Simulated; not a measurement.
## V2CO2 monolayer: from the cell to its phonons

The cell holds 5 atoms: 1 C, 2 V and 2 O. Cell: a = 2.864 Å, b = 2.864 Å, c = 32.600 Å, α = 90.0°, β = 90.0°, γ = 120.0°. Vacuum lies along c.

```xyz
5
Lattice="2.8642 0.0000 0.0000 -1.4321 2.4805 0.0000 0.0000 0.0000 32.6000" Properties=species:S:1:pos:R:3
C     0.0000    0.0000   10.0000
V     0.0000    1.6537   11.1781
V     1.4321    0.8268    8.8219
O     1.4321    0.8268   12.1894
O     0.0000    1.6537    7.8106
```

```yaml
method: DFT PBEsol, scalar-relativistic, plane waves, PAW
program: unnamed code
settings_of_one_run: cutoff 420 eV, 20×20×1 k-mesh, 4×4×1 q-mesh, Methfessel-Paxton occupations, smearing width 0.15 eV
cost: 2 runs, 19 min in all on 8 threads of Arm Neoverse V1, shared host (the runs of this entry)
notes: This run has no spin polarisation, although V can carry a moment. Values taken over the cell’s volume include its vacuum. The program’s warnings: symmetry narrowed by fft grid and vibrations at or below zero. With no gap, or one that is small against the smearing, the frequencies hang on the k mesh and the smearing, most of all near Kohn anomalies. The phonon runs are without spin polarisation, although V often carries a moment. In a sheet or slab the interpolated bending branch near Γ is rough, since the rotational sum rule isn’t imposed. The starting cell was built on a prototype and not taken from a measurement. These are harmonic frequencies at zero temperature: anharmonic shifts, linewidths and thermal expansion are left out.
space_group_within_0p01_a: P-3m1
area_per_atom: 1.42 Å²
electronic_character: no gap on this mesh
highest_optical_mode_at_the_zone_centre_no_lo_to_term: 760 cm⁻¹
lowest_optical_zone_centre_mode: 97.2 cm⁻¹
lowest_mode_on_the_q_mesh_acoustic_modes_at_gamma_apart: 70.8 cm⁻¹
highest_frequency_on_the_path_or_at_a_solved_wavevector: 765 cm⁻¹
imaginary_modes_on_the_4x4x1_q_mesh: none
```

No mode is imaginary at the 4 irreducible wavevectors solved, but between them the interpolated path dips to 21.7i cm⁻¹, so stability is not settled. The optical modes at Γ span 97 to 760 cm⁻¹.

[Logs are printed without paths, hosts, clocks, repeated set-up lines and the standing remarks that a program may print on its own settings, such as how far it seeks lower states.]

[Hosts, paths, dates, database ids (printed as entryN), source tags and the programs' standing remarks are cut or masked in the printed files.]
